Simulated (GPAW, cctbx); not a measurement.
# Reading charge transfer from structure factors

CaBr2, P4_2/mnm (no. 136), a = 6.8550 Å, b = 6.8550 Å, c = 4.4104 Å, α = 90.00°, β = 90.00°, γ = 90.00°.

| atom | mult. | x | y | z |
| --- | --- | --- | --- | --- |
| Br1 | 4 | 0.3031 | 0.3031 | 0 |
| Ca1 | 2 | 0 | 0 | 0 |

The structure was built from the rutile structure type, with a starting volume within about 10 % of a database entry's, and then relaxed; it need not be the stable form.

Absolute values of the static structure factors of the conventional cell from DFT (PBE, GPAW) against free spherical atoms, in electrons:

```
hkl  d (Å)  free atoms  crystal
110  4.847       48.41    48.52
101  3.709        7.95     8.07
200  3.428       63.49    63.70
111  3.262      106.95   107.47
210  3.066       68.92    69.24
211  2.517       57.31    57.50
220  2.424       96.12    96.31
002  2.205      133.58   133.53
310  2.168        2.20     2.18
221  2.124       40.18    40.27
```

**Question.** Which way does charge move, and which reflections show it best?

Project each element's phase sum on the total phase. At low angle |F| should rise if density moves to atoms that scatter in phase and fall if it moves to atoms that scatter against it.

| hkl | Br in phase | Ca in phase | change (e) | (%) |
| --- | --- | --- | --- | --- |
| 110 | +0.4 | +2.0 | +0.11 | +0.2 |
| 101 | +1.3 | -2.0 | +0.13 | +1.6 |
| 200 | +3.1 | -2.0 | +0.21 | +0.3 |
| 111 | +3.6 | 0.0 | +0.52 | +0.5 |
| 210 | +2.3 | 0.0 | +0.32 | +0.5 |
| 211 | +1.0 | +2.0 | +0.19 | +0.3 |
| 220 | +2.5 | +2.0 | +0.19 | +0.2 |
| 002 | +4.0 | +2.0 | -0.05 | 0.0 |

Low-angle reflections that set elements apart and change by more than 0.05 e: 110, 101, 200, 111, 210 and 211. The real-space density gives Voronoi charges Br -0.11, Ca +0.23 e. The signs that these charges predict hold for 101, 200, 111 and 210 and fail for 110 and 211, so the simple rule can't give the direction here. The reflections see the density near the nuclei and the atoms' change of size and shape; Voronoi cells count what crosses the midplanes.

What the underlying runs cost (CaBr2), on shared hosts:

| program | run | level | atoms | k-mesh | cutoff | hardware | wall time |
| --- | --- | --- | --- | --- | --- | --- | --- |
| GPAW | relaxation | PBE | 6 | 3×2×2 | 570 eV | 4 MPI ranks of Arm Neoverse V1 | 73 s |
| GPAW | SCF and density | PBE | 6 | 4×3×3 | 450 eV | 4 MPI ranks of Arm Neoverse V1 | 12 s |
| cctbx | structure factors | – | – | – | – | 1 thread of Arm Neoverse V1 | 0.84 s |

Each time is that of one step. Some steps read the files of earlier runs, which need not all be listed here.

[Outputs are excerpts: Python notices, other lines and further rows are left out; steps that failed or that the build refused (PBEsol, TPSS) are not shown.]

[Logs are printed without paths, hosts, clocks, repeated set-up lines and the standing remarks that a program may print on its own settings, such as how far it seeks lower states.]
